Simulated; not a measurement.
Entries from a set of simulations; values are calculated unless marked as measured.

```
HfGe2As4 bilayer (AA') in a perpendicular field
1.0
     3.82938    0.00000    0.00000
    -1.91469    3.31634    0.00000
     0.00000    0.00000   41.27524
As Ge Hf
8 4 2
Direct
  0.00000 0.00000 0.21805
  0.33333 0.66667 0.30294
  0.33333 0.66667 0.37639
  0.00000 0.00000 0.46125
  0.33333 0.66667 0.53875
  0.00000 0.00000 0.62361
  0.00000 0.00000 0.69706
  0.33333 0.66667 0.78195
  0.33333 0.66667 0.24455
  0.33333 0.66667 0.43478
  0.00000 0.00000 0.56522
  0.00000 0.00000 0.75545
  0.00000 0.00000 0.33970
  0.33333 0.66667 0.66030
# method: plane-wave DFT, r2SCAN-D4, built-in PAW (and 1 further level or step)
# program: unnamed code
# settings of one run: cutoff 500 eV, 12×12×1 k-mesh, Fermi-Dirac occupations, smearing width 0.02585 eV, 2 layers, stack HfGe2As4 bilayer (AA'), PAW set soft 2
# cost: 9 runs, 57 min in all on 4 threads of Arm Neoverse V1, shared host (the runs of this entry)
# notes: The program’s warnings: xc potential rough in thin density. Semilocal functionals give gaps that are too small, and excitons are not included. Spin-orbit coupling is left out, which matters for the bands of elements this heavy. The outer anions sit over the metal atoms, one of several polytypes of such layers and not the lowest for every compound.
# gap without field: 0.163 eV
# ionisation energy, upper face: 5.28 eV
# electron affinity, upper face: 5.12 eV
# equivalent conductor thickness, atoms held: 24.6 Å
```

[Logs are printed without paths, hosts, clocks, repeated set-up lines and the standing remarks that a program may print on its own settings, such as how far it seeks lower states.]

[Hosts, paths, dates, database ids (printed as entryN), source tags and the programs' standing remarks are cut or masked in the printed files.]

[Maps of the electrostatic potential energy from the program leave out the sawtooth potential of an applied field or a dipole correction, so their vacuum need not be flat; planar profiles and work functions include it.]
